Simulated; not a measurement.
# BiB2Sb (ordered alloy, started on the zincblende lattice) (R3m): band gap by G0W0 on PBE, part 2 of 2

Wanted: the fundamental gap of BiB2Sb (ordered alloy, started on the zincblende lattice) (R3m) with a many-body correction, and what it costs.

PBE, then G0W0 on it, plane waves, PAW. Known limits of the many-body steps: not at the basis limit; no spin-orbit coupling.

So far. Step 2 (Bands along the symmetry lines): The gap is indirect, with the least direct gap 0.22 eV higher. Step 3 (One-shot GW): The gap on the mesh goes from 0.67 eV to 0.89 eV, a correction of +0.22 eV. Between the two edge states, bare exchange in place of the xc potential would open the gap by 4.69 eV, and correlation takes back 4.47 eV.

### Step 3. One-shot GW (continued)

Level of this step: G0W0 on PBE, plane waves, PAW.

The parts of the quasiparticle energy at the two band edges (eV; QP = start + Σx + Σc − Vxc):

```csv
run,edge,start,Σx,Σc,Vxc,Z,QP
G0W0,valence top,10.45,-15.15,0.67,-14.21,0.77,10.17
G0W0,conduction bottom,11.11,-7.71,-3.80,-11.46,0.79,11.05
```

The mesh misses an edge: the PBE gap is 0.67 eV on it and 0.65 eV over path and its own mesh together. Taking the shift of +0.22 eV as rigid gives 0.87 eV for the zone.

### Step 4. What spin-orbit coupling does to the gap

The many-body steps leave out spin-orbit coupling, so its effect is taken from a two-component run, with twice the bands.

This step: DFT, PBE with spin-orbit coupling, plane waves, PAW.

Input file input.yaml:

```yaml
crystal:
  lattice:
    - [1.9068381907, 1.1009135427, 12.4566831997]
    - [-1.9068381907, 1.1009135427, 12.4566831997]
    - [0.0, -2.2018270854, 12.4566831997]
  atoms:
    - { symbol: Sb, position: [0.0009617866, 0.0009617866, 0.0009617866] }
    - { symbol: B, position: [0.6873834205, 0.6873834205, 0.6873834205] }
    - { symbol: Sb, position: [0.7486639164, 0.7486639164, 0.7486639164] }
    - { symbol: B, position: [0.4346637617, 0.4346637617, 0.4346637617] }
    - { symbol: Bi, position: [0.4990368509, 0.4990368509, 0.4990368509] }
    - { symbol: B, position: [0.1876698602, 0.1876698602, 0.1876698602] }
    - { symbol: Bi, position: [0.251344841, 0.251344841, 0.251344841] }
    - { symbol: B, position: [0.9402755627, 0.9402755627, 0.9402755627] }
kpoints:
  mp_grid: { grid: [8, 8, 8] }
  band_path:
    path:
      - [0.0, 0.0, 0.0]
      - [-0.5, -0.5, -0.5]
      - [-0.5, -0.171875, -0.828125]
      - [-0.171875, 0.171875, -0.5]
      - [0.0, 0.0, -0.5]
      - [0.0, 0.3359375, -0.3359375]
      - [-0.3359375, 0.0, -0.6640625]
      - [-0.5, 0.0, -0.5]
      - [0.125, 0.125, -0.25]
    npoints: 1
hamiltonian:
  xc: pbe
scf:
  occupations: { method: fermi_dirac, width: 0.02 }
  n_extra_bands: 12
magnetization:
  noncollinear: true
  spin_orbit: true
output:
  eigenvalues: true
```

The run is started by

```bash
dft run input.yaml --threads 8 --pin off --max-ram 13824MiB --backend cpu --events-out ev --progress --plain --runs-dir out
```

Numbers of over 12 decimals in the logs are rounded to 6 here.

What it wrote:

```text
[...]
non-collinear run that drives no moment, with spin-orbit: no starting moment large enough to seed its density (crystal.atoms[].spin), no starting occupations that ask for one, no magnetisation constraint and no magnetic field, so the semilocal B_xc is pinned to zero
Crystal: 8 atoms, lattice volume = 156.899 Å³
Basis set: ecut = 420 eV, 3083 PW (Γ), FFT grids on a1−a3, a2−a3, a3
Bands: 84, of which v1, the nominal top of the filled ones, is band 72 counted from 1 (71 counted from 0)
Symmetry: 6 space group operations + 6 with time reversal
[...]
k-points: 65 of 512 (time reversal used)
Projection manifold: j_resolved (fully-relativistic pseudo-atomic orbitals)
[...]
SCF iter   1: F=—  HF=-38472.163574 eV  |F-HF|=—  |Δ(HF+E_count)|=         —  Δρ=6.06e-2  dr2=1.03e1  dr2_m=0.00e0 (ungated)  ethr=3.10e-3  |M|=0.00e0 ∫|m|=0.00e0 μB  |m|>n=0.0e0 m-floor=0.0e0 τ_xc=0.0e0  β_m=0.30  ⟨swp⟩=6.9  Hψ=27007  notcnv=0
[...]
spin=Noncollinear: Resta preconditioning applied to the charge; magnetization (m_x, m_y, m_z) channels mix plain (no charge-response kernel on spin).
SCF iter   2: F=—  HF=-38470.183472 eV  |F-HF|=—  |Δ(HF+E_count)|=    1.98e0  Δρ=3.69e-2  dr2=3.62e0  dr2_m=0.00e0 (ungated)  ethr=3.10e-3  |M|=0.00e0 ∫|m|=0.00e0 μB  |m|>n=0.0e0 m-floor=0.0e0 τ_xc=0.0e0  β_m=0.51  ⟨swp⟩=3.0  Hψ=8625  notcnv=0  defer=375
[...]
SCF iter   9: F=-38469.247104 eV  HF=-38469.247104 eV  |F-HF|=3.91e-8  |Δ(HF+E_count)|=   5.24e-7  Δρ=3.95e-6  dr2=4.39e-8  dr2_m=0.00e0 (ungated)  ethr=1.39e-10  |M|=0.00e0 ∫|m|=0.00e0 μB  |m|>n=0.0e0 m-floor=0.0e0 τ_xc=0.0e0  ⟨swp⟩=12.7  Hψ=21095  notcnv=0
SCF 1 converged in 9 iterations: F = -38469.247104 eV  dr2 = 4.39e-8
[...]
SCF converged after 9 iterations
Magnetization: |M| = 0.0000 μB,  M = (+0.0000, +0.0000, +0.0000) μB
Absolute magnetization: 0.0000 μB (∫|m|)
  site 0: m = (+0.0000, +0.0000, +0.0000) μB, |m| = 0.0000 μB  (R = 0.94 Å)
  site 1: m = (+0.0000, +0.0000, +0.0000) μB, |m| = 0.0000 μB  (R = 0.94 Å)
  site 2: m = (+0.0000, +0.0000, +0.0000) μB, |m| = 0.0000 μB  (R = 0.94 Å)
  site 3: m = (+0.0000, +0.0000, +0.0000) μB, |m| = 0.0000 μB  (R = 0.96 Å)
  site 4: m = (+0.0000, +0.0000, +0.0000) μB, |m| = 0.0000 μB  (R = 0.97 Å)
  site 5: m = (+0.0000, +0.0000, +0.0000) μB, |m| = 0.0000 μB  (R = 0.97 Å)
  site 6: m = (+0.0000, +0.0000, +0.0000) μB, |m| = 0.0000 μB  (R = 0.97 Å)
  site 7: m = (+0.0000, +0.0000, +0.0000) μB, |m| = 0.0000 μB  (R = 0.94 Å)
Free energy (F): -38469.247104 eV
[...]
Internal energy: -38469.247104 eV  (E = F + TS)
E sigma→0 (E₀):  -38469.247104 eV
Entropy (-TS):   -0.000000 eV (-0.000 meV/atom)
Fermi energy:    10.821946 eV
[...]
--- Band table (eV; the first three rows and the last of 65) ---
  k-point 0: bands = [... 68 lower, 10.5077, 10.5077, 10.6115, 10.6115, 11.3012, 11.3012, 11.4427, 11.4427, ... 8 higher]
  k-point 1: bands = [... 68 lower, 9.6179, 9.8366, 10.1847, 10.2090, 11.9433, 12.0175, 12.1219, 12.1937, ... 8 higher]
  k-point 2: bands = [... 68 lower, 8.9045, 9.1023, 9.4782, 9.5055, 11.4587, 11.5544, 11.9720, 12.0907, ... 8 higher]
  k-point 64: bands = [... 68 lower, 10.0344, 10.0344, 10.4314, 10.4314, 11.3488, 11.3488, 11.4722, 11.4722, ... 8 higher]
```

Wall time 54 s (8 threads of Arm Neoverse V1, shared host); peak memory 3 GiB; 6.9 min of CPU time.

Numbers from this step:

```
gap                  : 0.4530 eV
valence top at       : Γ
conduction bottom at : k = (0.125, 0.125, -0.250)
least direct gap     : 0.6897 eV
```

The gap stands −0.20 eV against PBE.

With spin-orbit coupling the PBE gap goes from 0.652 eV to 0.453 eV, a change of −0.199 eV, read at the same corners and edge points and on the mesh. Added to the G0W0 gap, 0.874 eV (0.887 eV on the mesh, less 0.013 eV for edges off it), it gives 0.675 eV.

### Step 5. Outcome

```
PBE gap                              : 0.65 eV, indirect
G0W0 gap on the mesh                 : 0.89 eV, from k = Γ to k = (0.000, -0.500, -0.500)
G0W0 gap over the zone (rigid shift) : 0.87 eV
with the spin-orbit change           : 0.67 eV
GW settings                          : 4×4×4 mesh, 411 empty bands, screening to 110 eV
known limits                         : not at the basis limit
```

What this shows: The correction moves the gap on the mesh from 0.67 eV to 0.89 eV (+0.22 eV): the valence edge shifts by −0.28 eV and the conduction edge by −0.06 eV on the run's own scale. Z is 0.77 and 0.79 at the edges, as usual for well-defined quasiparticles. The GW step took 14 min, about 76 times the 11 s of the PBE step. Bands and cutoff are finite, so the gap is not at the basis limit. The miss can reach some tenths of an eV and take either sign; the mesh is an error of its own.

[Paths, hosts, dates, memory and timing lines, banners, echoed tables and standing remarks are left out of the program output.]

[Logs are printed without paths, hosts, clocks, repeated set-up lines and the standing remarks that a program may print on its own settings, such as how far it seeks lower states.]

[Runs of the session that timed out or met a known fault of the program may be left out.]

[Cells called generated may have been cut or substituted from an entry of the Crystallography Open Database or the Materials Project.]

[Hosts, paths, dates, database ids (printed as entryN), source tags and the programs' standing remarks are cut or masked in the printed files.]
